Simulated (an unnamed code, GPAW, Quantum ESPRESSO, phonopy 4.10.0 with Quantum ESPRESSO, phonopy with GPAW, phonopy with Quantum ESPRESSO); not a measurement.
**LiBiS3 (Pm-3m): zone-centre modes from displaced atoms**

Is this structure of LiBiS3 (Pm-3m) stable at the zone centre, and do the programs agree?

Program: Quantum ESPRESSO 7.5. Level of theory: DFT LDA, scalar-relativistic, plane waves, JTH PAW pseudopotentials (first level). Results are calculated unless marked as measured.

The structure was built from a prototype and need not be the compound's stable phase.

## Step 1: Starting point

The structure is cubic, space group Pm-3m (No. 221). The conventional cell has a = 5.096 Å, b = 5.096 Å, c = 5.096 Å, α = 90.00°, β = 90.00°, γ = 90.00°. Nearest to Li lie 12 S at 3.60 Å. Nearest to Bi lie 6 S at 2.55 Å. Nearest to S lie 2 Bi at 2.55 Å. Farther neighbours and most contacts between anions are not listed.

## Step 2: A probe with smearing

A cheap run with smearing and empty bands tells whether the crystal has a gap, which sets the smearing width and the k meshes later on.

This step: DFT LDA, scalar-relativistic, plane waves, PAW; PAW set soft_1 (unnamed code).

input.yaml reads:

```yaml
crystal:
  lattice:
    - [5.096, 0.0, 0.0]
    - [0.0, 5.096, 0.0]
    - [0.0, 0.0, 5.096]
  atoms:
    - { symbol: Li, position: [0.0, 0.0, 0.0] }
    - { symbol: Bi, position: [0.5, 0.5, 0.5] }
    - { symbol: S, position: [0.5, 0.5, 0.0] }
    - { symbol: S, position: [0.5, 0.0, 0.5] }
    - { symbol: S, position: [0.0, 0.5, 0.5] }
kpoints:
  mp_grid: { grid: [4, 4, 4] }
hamiltonian:
  xc: lda
  pseudopotentials: { kind: paw, paw: { folder: soft_1 }, xc_functional: pbe }
scf:
  occupations: { method: gaussian, width: 0.1 }
output:
  forces: true
  stress: true
  eigenvalues: true
```

Launch:

```sh
$ dft run input.yaml --threads 4 --pin off --max-ram 9216MiB --backend cpu --events-out ev --progress --plain --runs-dir out
```

Numbers of over 12 decimals in the logs are rounded to 6 here.

Log:

```text
Engine: dft, aarch64-unknown-linux-gnu
Pseudopotentials: kind: paw
Pseudopotential: Li, paw, valence charge 3, recommended cutoff 420 eV (normal), soft_1/Li.paw
Pseudopotential: Bi, paw, valence charge 15, recommended cutoff 420 eV (normal), soft_1/Bi.paw
Pseudopotential: S, paw, valence charge 6, recommended cutoff 420 eV (normal), soft_1/S.paw
Functional definition: SPW92
  exchange = slater_x
  correlation = pw_c
Crystal: 5 atoms, lattice volume = 132.339 Å³
Basis set: ecut = 420 eV, 2553 PW (Γ)
Bands: 23, of which v1, the nominal top of the filled ones, is band 18 counted from 1 (17 counted from 0)
Symmetry: 48 space group operations
Space group: Pm-3m (ITA 221), of the structure as read, at distance tolerance 5.1e-5 Å
k-points: 10 of 64
Non-local potential: Li, projectors of the file, l = 0: 3, l = 1: 2, l = 2: 1
Non-local potential: Bi, projectors of the file, l = 0: 2, l = 1: 2, l = 2: 2, l = 3: 1
[...]
--- Forces (eV/Å), atoms counted from 1 ---
  atom   1  Li    -0.00000000     0.00000000     0.00000000
  atom   2  Bi     0.00000000    -0.00000000     0.00000000
  atom   3  S     -0.00000000     0.00000000    -0.00000000
  atom   4  S      0.00000000    -0.00000000    -0.00000000
  atom   5  S      0.00000000    -0.00000000    -0.00000000
  max |Σ_I F_I| component: 2.68e-29 eV/Å
--- Stress (GPa, compression-positive) ---
        0.401381      -0.000000       0.000000
       -0.000000       0.401381       0.000000
        0.000000       0.000000       0.401381
  P = ⅓ Tr σ = 0.4014 GPa (4.014 kbar)
--- Band table (eV; the first three rows and the last of 10) ---
  k-point 0: bands = [... 14 lower, 3.0689, 3.0689, 3.1448, 3.1448, 3.1448, 6.6321, 9.9006, 9.9006, ... 1 higher]
  k-point 1: bands = [... 14 lower, 2.8296, 2.9306, 2.9789, 3.1334, 3.1334, 7.3300, 9.3080, 10.0242, ... 1 higher]
  k-point 2: bands = [... 14 lower, 2.5644, 2.8268, 3.1571, 3.1571, 4.0492, 6.5642, 8.3558, 9.2114, ... 1 higher]
  k-point 9: bands = [... 14 lower, 2.8098, 4.2173, 4.2173, 4.2173, 5.5228, 5.5228, 5.5228, 6.5426, ... 1 higher]
[key lines of the parts left out:]
SCF converged after 7 iterations
Free energy (F): -14897.405807 eV
Fermi energy:    3.703554 eV
```

Wall time 0.59 s (4 threads of Arm Neoverse V2, shared host); peak memory 0.36 GiB; 1.8 s of CPU time.

Worked out from the results:

* pressure: 0.4014 GPa
* volume per atom: 26.47 Å³
* gap on the k-mesh: 0 eV

No gap opens on this mesh, so smearing is kept; the start stands at 0.40 GPa.

## Step 3: The level's own cell, Quantum ESPRESSO LDA

A level has its own equilibrium cell, which is sought here; levels that aren't relaxed below take the first one's cell. Plane waves with JTH PAW potentials: the basis doesn't move with the atoms and converges with the cutoff.

This step: DFT LDA, scalar-relativistic, plane waves, JTH PAW pseudopotentials (Quantum ESPRESSO 7.5).

relax.py reads:

```python
import os
import numpy as np
from ase.io import read, write
from ase.calculators.espresso import Espresso, EspressoProfile
from ase.constraints import FixSymmetry
from ase.optimize import BFGS
from ase.filters import FrechetCellFilter

def calculator(label):
    return Espresso(profile=EspressoProfile(command='mpirun -n 4 pw.x -nk 4', pseudo_dir=os.path.abspath('pseudo')), directory=label,
                    pseudopotentials={'Li': 'Li.upf', 'Bi': 'Bi.upf', 'S': 'S.upf'}, kpts=(8, 8, 8),
                    input_data=dict(ecutwfc=68.0, ecutrho=340.0, occupations='smearing', smearing='fd', degauss=0.00735, conv_thr=1e-10,
                                    mixing_beta=0.7, electron_maxstep=200, tprnfor=True, tstress=True, disk_io='none'))

atoms = read('POSCAR')
atoms.set_constraint(FixSymmetry(atoms, symprec=1e-3))
atoms.calc = calculator('relax')
opt = BFGS(FrechetCellFilter(atoms), trajectory='relax.traj')
if not opt.run(fmax=0.002, steps=80):
    raise RuntimeError('relaxation not converged')
print('cell', atoms.cell.cellpar().round(4), 'volume per atom', round(atoms.get_volume() / len(atoms), 4))
```

POSCAR reads:

```
Li Bi S 
 1.0000000000000000
     5.0960000000000001    0.0000000000000000    0.0000000000000000
     0.0000000000000000    5.0960000000000001    0.0000000000000000
     0.0000000000000000    0.0000000000000000    5.0960000000000001
 Li  Bi  S  
   1   1   3
Direct
  0.0000000000000000  0.0000000000000000  0.0000000000000000
  0.5000000000000000  0.5000000000000000  0.5000000000000000
  0.5000000000000000  0.5000000000000000  0.0000000000000000
  0.5000000000000000  0.0000000000000000  0.5000000000000000
  0.0000000000000000  0.5000000000000000  0.5000000000000000
```

Launch:

```sh
$ python relax.py
```

Log:

```text
[clock times left out]
Step          Energy          fmax
BFGS:    0   -14827.504089        0.215434
BFGS:    1   -14827.506040        0.200323
BFGS:    2   -14827.519468        0.014097
BFGS:    3   -14827.519567        0.000875
cell [ 5.1441  5.1441  5.1441 90.     90.     90.    ] volume per atom 27.2243
```

Step by step:

| step | energy less that of the first step (eV) | volume (Å³) |
| --- | --- | --- |
| 1 | 0.0000 | 132.34 |
| 2 | -0.0020 | 132.58 |
| 3 | -0.0154 | 135.87 |
| 4 | -0.0155 | 136.12 |

| conventional cell, symmetrised | before | after | change |
| --- | --- | --- | --- |
| a (Å) | 5.096 | 5.144 | +0.9 % |
| b (Å) | 5.096 | 5.144 | +0.9 % |
| c (Å) | 5.096 | 5.144 | +0.9 % |
| volume (Å³/atom) | 26.47 | 27.22 | +2.9 % |

Final coordinates:

```
CELL_PARAMETERS angstrom
5.14409 0.00000 0.00000
0.00000 5.14409 0.00000
0.00000 0.00000 5.14409
ATOMIC_POSITIONS crystal
Li 0.00000 0.00000 0.00000
Bi 0.50000 0.50000 0.50000
S 0.50000 0.50000 0.00000
S 0.50000 0.00000 0.50000
S 0.00000 0.50000 0.50000
```

Worked out from the results:

| Quantity | Value |
| --- | --- |
| volume per atom | 27.22 Å³ |

The cutoff is raised for this step, since the stress converges more slowly than the forces and a low one would shrink the cell.

## Step 4: Forces on displaced atoms, Quantum ESPRESSO LDA (own cell)

At the zone centre all cells move alike, so single atoms of the unit cell are moved, by 0.01 Å along the few directions that symmetry leaves unlike.

forces.py reads:

```python
import os
import numpy as np
from ase.io import read, write
from ase.calculators.espresso import Espresso, EspressoProfile
from glob import glob

def calculator(label):
    return Espresso(profile=EspressoProfile(command='mpirun -n 4 pw.x -nk 4', pseudo_dir=os.path.abspath('pseudo')), directory=label,
                    pseudopotentials={'Li': 'Li.upf', 'Bi': 'Bi.upf', 'S': 'S.upf'}, kpts=(8, 8, 8),
                    input_data=dict(ecutwfc=50.0, ecutrho=250.0, occupations='smearing', smearing='fd', degauss=0.00735, conv_thr=1e-10,
                                    mixing_beta=0.7, electron_maxstep=200, tprnfor=True, tstress=False, disk_io='none'))

forces = []
for name in sorted(glob('POSCAR-*')):
    atoms = read(name, format='vasp')
    atoms.calc = calculator(name.replace('POSCAR', 'disp'))
    forces.append(atoms.get_forces())
    print(name, 'energy', round(atoms.get_potential_energy(), 6), 'eV  largest force', round(float(abs(forces[-1]).max()), 5), 'eV/A', flush=True)
np.save('forces.npy', np.array(forces))
```

POSCAR reads:

```
Li Bi S 
 1.0000000000000000
     5.1440939999999982    0.0000000000000000    0.0000000000000000
     0.0000000000000000    5.1440939999999982    0.0000000000000000
     0.0000000000000000    0.0000000000000000    5.1440939999999982
 Li  Bi  S  
   1   1   3
Direct
  0.0000000000000000  0.0000000000000000  0.0000000000000000
  0.5000000000000000  0.5000000000000000  0.5000000000000000
  0.5000000000000000  0.5000000000000000  0.0000000000000000
  0.5000000000000000  0.0000000000000000  0.5000000000000000
  0.0000000000000000  0.5000000000000000  0.5000000000000000
```

displace.py reads:

```python
import phonopy
from phonopy.interface.calculator import read_crystal_structure, write_supercells_with_displacements

cell, info = read_crystal_structure('POSCAR', interface_mode='vasp')
ph = phonopy.Phonopy(cell, supercell_matrix=[1, 1, 1], primitive_matrix='P')
ph.generate_displacements(distance=0.01)
write_supercells_with_displacements('vasp', ph.supercell, ph.supercells_with_displacements)
ph.save('phonopy_disp.yaml')
print(len(ph.supercells_with_displacements), 'displaced supercells of', len(ph.supercell), 'atoms')
```

Launch:

```sh
$ python displace.py
$ python forces.py
```

Log:

```text
POSCAR-001 energy -14827.490354 eV  largest force 0.00715 eV/A
POSCAR-002 energy -14827.490098 eV  largest force 0.06218 eV/A
POSCAR-003 energy -14827.49016 eV  largest force 0.05217 eV/A
```

The largest force components lie between 0.0072 and 0.062 eV/Å. The forces are taken at 50 Ry, well under the cutoff of the relaxation, so they carry a larger basis error.

## Step 5: From forces to phonons, Quantum ESPRESSO LDA (own cell)

Forces over shifts give the constants, symmetry fills in the rest, and the drift of the forces is removed so that the acoustic modes vanish at Γ.

phonons.py reads:

```python
import numpy as np
import phonopy

ph = phonopy.load('phonopy_disp.yaml', produce_fc=False, is_nac=False)
f = np.load('forces.npy')
ph.forces = f - f.mean(axis=1, keepdims=True)
ph.produce_force_constants()
ph.symmetrize_force_constants()
ph.run_qpoints([[0, 0, 0]])
print('THz', np.round(ph.qpoints.frequencies[0], 3))
ph.set_irreps([0, 0, 0], degeneracy_tolerance=0.05)
ph.show_irreps()
```

Launch:

```sh
$ python phonons.py
```

Log:

```text
THz [-5.62  -5.62  -5.62  -2.851 -2.851 -2.851 -1.696 -1.696 -1.696 -0.
 -0.    -0.     7.936  7.936  7.936]

-------------------------------
  Irreducible representations
-------------------------------
q-point: [0. 0. 0.]
Point group: m-3m
Point group at q-point: m-3m

Original rotation matrices:

     1         2         3         4         5         6
 --------  --------  --------  --------  --------  --------
  1  0  0  -1  0  0   0 -1  0   0  1  0  -1  0  0   1  0  0
  0  1  0   0 -1  0   1  0  0  -1  0  0   0 -1  0   0  1  0
  0  0  1   0  0 -1   0  0  1   0  0 -1   0  0  1   0  0 -1

     7         8         9        10        11        12
 --------  --------  --------  --------  --------  --------
  0  1  0   0 -1  0   1  0  0  -1  0  0   0 -1  0   0  1  0
 -1  0  0   1  0  0   0 -1  0   0  1  0  -1  0  0   1  0  0
  0  0  1   0  0 -1   0  0 -1   0  0  1   0  0 -1   0  0  1

    13        14        15        16        17        18
 --------  --------  --------  --------  --------  --------
 -1  0  0   1  0  0   0  1  0   0 -1  0   0  0  1   0  0 -1
  0  1  0   0 -1  0   1  0  0  -1  0  0   1  0  0  -1  0  0
  0  0 -1   0  0  1   0  0 -1   0  0  1   0  1  0   0 -1  0

    19        20        21        22        23        24
 --------  --------  --------  --------  --------  --------
  0  0  1   0  0 -1   0  0  1   0  0 -1   0  0  1   0  0 -1
  0 -1  0   0  1  0  -1  0  0   1  0  0   0  1  0   0 -1  0
  1  0  0  -1  0  0   0 -1  0   0  1  0  -1  0  0   1  0  0

    25        26        27        28        29        30
 --------  --------  --------  --------  --------  --------
  0  0 -1   0  0  1   0  0 -1   0  0  1   0  0 -1   0  0  1
  1  0  0  -1  0  0   0 -1  0   0  1  0  -1  0  0   1  0  0
  0 -1  0   0  1  0  -1  0  0   1  0  0   0  1  0   0 -1  0

    31        32        33        34        35        36
 --------  --------  --------  --------  --------  --------
  0  0 -1   0  0  1   0  1  0   0 -1  0   1  0  0  -1  0  0
[...]
37        38        39        40        41        42
 --------  --------  --------  --------  --------  --------
[...]
43        44        45        46        47        48
 --------  --------  --------  --------  --------  --------
[...]
Transformation matrix:

 1.000  0.000  0.000
 0.000  1.000  0.000
 0.000  0.000  1.000

Rotation matrices after transformation matrix:

     E         i        C4        S4       C4^2       sgh
 --------  --------  --------  --------  --------  --------
[...]
C4        S4       C4^2       sgh       C2        sgd
 --------  --------  --------  --------  --------  --------
[...]
C4^2       sgh       C2        sgd       C3        S6
 --------  --------  --------  --------  --------  --------
[...]
C2        sgd       C3        S6        C4        S4
 --------  --------  --------  --------  --------  --------
[...]
C3        S6        C2        sgd       C3        S6
 --------  --------  --------  --------  --------  --------
[...]
C4        S4        C3        S6        C4        S4
 --------  --------  --------  --------  --------  --------
[...]
0  1  0   0 -1  0   0  0  1   0  0 -1   0  0  1   0  0 -1
  1  0  0  -1  0  0   1  0  0  -1  0  0   0 -1  0   0  1  0

    C3        S6        C2        sgd       C3        S6
 --------  --------  --------  --------  --------  --------
  0 -1  0   0  1  0  -1  0  0   1  0  0   0 -1  0   0  1  0
  0  0  1   0  0 -1   0  0  1   0  0 -1   0  0 -1   0  0  1
 -1  0  0   1  0  0   0  1  0   0 -1  0   1  0  0  -1  0  0

    C2        sgd       C3        S6        C4        S4
 --------  --------  --------  --------  --------  --------
 -1  0  0   1  0  0   0  1  0   0 -1  0   1  0  0  -1  0  0
  0  0 -1   0  0  1   0  0 -1   0  0  1   0  0 -1   0  0  1
  0 -1  0   0  1  0  -1  0  0   1  0  0   0  1  0   0 -1  0

Character table:

  1 (  -5.620): T1u
    ( 3,   0.0) ( 3, 180.0) ( 1,   0.0) ( 1, 180.0) ( 1, 180.0) ( 1,   0.0)
    ( 1,   0.0) ( 1, 180.0) ( 1, 180.0) ( 1,   0.0) ( 1, 180.0) ( 1,   0.0)
    ( 1, 180.0) ( 1,   0.0) ( 1, 180.0) ( 1,   0.0) ( 0,   0.0) ( 0,   0.0)
    ( 1, 180.0) ( 1,   0.0) ( 0,   0.0) ( 0,   0.0) ( 1,   0.0) ( 1, 180.0)
    ( 0,   0.0) ( 0,   0.0) ( 1, 180.0) ( 1,   0.0) ( 0,   0.0) ( 0,   0.0)
    ( 1,   0.0) ( 1, 180.0) ( 0,   0.0) ( 0,   0.0) ( 1,   0.0) ( 1, 180.0)
    ( 0,   0.0) ( 0,   0.0) ( 1, 180.0) ( 1,   0.0) ( 0,   0.0) ( 0,   0.0)
    ( 1, 180.0) ( 1,   0.0) ( 0,   0.0) ( 0,   0.0) ( 1,   0.0) ( 1, 180.0)

  4 (  -2.851): T2u
    ( 3,   0.0) ( 3, 180.0) ( 1, 180.0) ( 1,   0.0) ( 1, 180.0) ( 1,   0.0)
    ( 1, 180.0) ( 1,   0.0) ( 1, 180.0) ( 1,   0.0) ( 1,   0.0) ( 1, 180.0)
    ( 1, 180.0) ( 1,   0.0) ( 1,   0.0) ( 1, 180.0) ( 0,   0.0) ( 0,   0.0)
    ( 1,   0.0) ( 1, 180.0) ( 0,   0.0) ( 0,   0.0) ( 1, 180.0) ( 1,   0.0)
    ( 0,   0.0) ( 0,   0.0) ( 1,   0.0) ( 1, 180.0) ( 0,   0.0) ( 0,   0.0)
    ( 1, 180.0) ( 1,   0.0) ( 0,   0.0) ( 0,   0.0) ( 1, 180.0) ( 1,   0.0)
    ( 0,   0.0) ( 0,   0.0) ( 1,   0.0) ( 1, 180.0) ( 0,   0.0) ( 0,   0.0)
    ( 1,   0.0) ( 1, 180.0) ( 0,   0.0) ( 0,   0.0) ( 1, 180.0) ( 1,   0.0)

  7 (  -1.696): T1u
[...]
10 (  -0.000): T1u
[...]
13 (   7.936): T1u
    ( 3,   0.0) ( 3, 180.0) ( 1,   0.0) ( 1, 180.0) ( 1, 180.0) ( 1,   0.0)
    ( 1,   0.0) ( 1, 180.0) ( 1, 180.0) ( 1,   0.0) ( 1, 180.0) ( 1,   0.0)
    ( 1, 180.0) ( 1,   0.0) ( 1, 180.0) ( 1,   0.0) ( 0,   0.0) ( 0,   0.0)
    ( 1, 180.0) ( 1,   0.0) ( 0,   0.0) ( 0,   0.0) ( 1,   0.0) ( 1, 180.0)
    ( 0,   0.0) ( 0,   0.0) ( 1, 180.0) ( 1,   0.0) ( 0,   0.0) ( 0,   0.0)
    ( 1,   0.0) ( 1, 180.0) ( 0,   0.0) ( 0,   0.0) ( 1,   0.0) ( 1, 180.0)
    ( 0,   0.0) ( 0,   0.0) ( 1, 180.0) ( 1,   0.0) ( 0,   0.0) ( 0,   0.0)
    ( 1, 180.0) ( 1,   0.0) ( 0,   0.0) ( 0,   0.0) ( 1,   0.0) ( 1, 180.0)
```

Numbers from this step:

| Quantity | Value |
| --- | --- |
| highest optical zone-centre mode (no LO-TO term) | 264.7 cm⁻¹ |
| lowest optical zone-centre mode | -187.5 cm⁻¹ |

No LO-TO term; unit eigenvectors of the mass-weighted matrix. Modes at Γ, with each element's share of the kinetic energy (negative means imaginary):

| mode | frequency (cm⁻¹) | symmetry | Li % | Bi % | S % |
| --- | --- | --- | --- | --- | --- |
| 1 | -187.5 | T1u | 78 | 1 | 21 |
| 2 | -187.5 | T1u | 78 | 1 | 21 |
| 3 | -187.5 | T1u | 78 | 1 | 21 |
| 4 | -95.1 | T2u | 0 | 0 | 100 |
| 5 | -95.1 | T2u | 0 | 0 | 100 |
| 6 | -95.1 | T2u | 0 | 0 | 100 |
| 7 | -56.6 | T1u | 20 | 23 | 58 |
| 8 | -56.6 | T1u | 20 | 23 | 58 |
| 9 | -56.6 | T1u | 20 | 23 | 58 |
| 10 | 0.0 | T1u | 2 | 67 | 31 |
| 11 | 0.0 | T1u | 2 | 67 | 31 |
| 12 | 0.0 | T1u | 2 | 67 | 31 |
| 13 | 264.7 | T1u | 0 | 10 | 90 |
| 14 | 264.7 | T1u | 0 | 10 | 90 |
| 15 | 264.7 | T1u | 0 | 10 | 90 |

Displacements in mode 1 (-187.5 cm⁻¹), the largest set to 1:
```
Li1  0.00  0.25  1.00
Bi2  0.00  0.00  0.02
S3   0.00 -0.04  0.01
S4   0.00  0.00 -0.17
S5   0.00 -0.04 -0.17
```

Displacements in mode 5 (-95.1 cm⁻¹), the largest set to 1:
```
Li1  0.00  0.00  0.00
Bi2  0.00  0.00  0.00
S3  -0.06 -0.51  0.00
S4   0.06  0.00  1.00
S5   0.00  0.51 -1.00
```

The lowest optical mode at Γ is imaginary, 187i cm⁻¹.

## Step 6: Forces on displaced atoms, GPAW LDA

Plane waves don't move with the atoms and converge with the cutoff; the PAW setups add fixed atomic parts.

This step: DFT LDA, scalar-relativistic, plane waves, GPAW PAW setups (GPAW 26.7.0).

forces.py reads:

```python
import os
import numpy as np
from ase.io import read, write
from gpaw import GPAW, PW, FermiDirac
from glob import glob
from ase.parallel import parprint, world

def calculator(label):
    return GPAW(mode=PW(650), xc='LDA', kpts={'size': (8, 8, 8), 'gamma': True}, occupations=FermiDirac(0.1),
                convergence={'forces': 1e-4, 'density': 1e-7}, maxiter=200, txt=label + '.txt')

forces = []
for name in sorted(glob('POSCAR-*')):
    atoms = read(name, format='vasp')
    atoms.calc = calculator(name.replace('POSCAR', 'disp'))
    forces.append(atoms.get_forces())
    parprint(name, 'energy', round(atoms.get_potential_energy(), 6), 'eV  largest force', round(float(abs(forces[-1]).max()), 5), 'eV/A', flush=True)
if world.rank == 0:
    np.save('forces.npy', np.array(forces))
```

POSCAR is that of step 4.

displace.py is that of step 4.

Launch:

```sh
$ python displace.py
$ mpirun -n 4 gpaw python forces.py
```

Log:

```text
POSCAR-001 energy -20.783269 eV  largest force 0.00714 eV/A
POSCAR-002 energy -20.783024 eV  largest force 0.06008 eV/A
POSCAR-003 energy -20.783073 eV  largest force 0.0509 eV/A
```

Worked out from the results:

```
net force left over, by displaced cell : 0, 0, 0 eV/Å
```

The largest force components lie between 0.0071 and 0.060 eV/Å.

(Part 1 of 2 ends here.)

[Host names and launcher messages were left out of these logs when they were recorded.]

[Logs are printed without paths, hosts, clocks, repeated set-up lines and the standing remarks that a program may print on its own settings, such as how far it seeks lower states.]

[Hosts, paths, dates, database ids (printed as entryN), source tags and the programs' standing remarks are cut or masked in the printed files.]
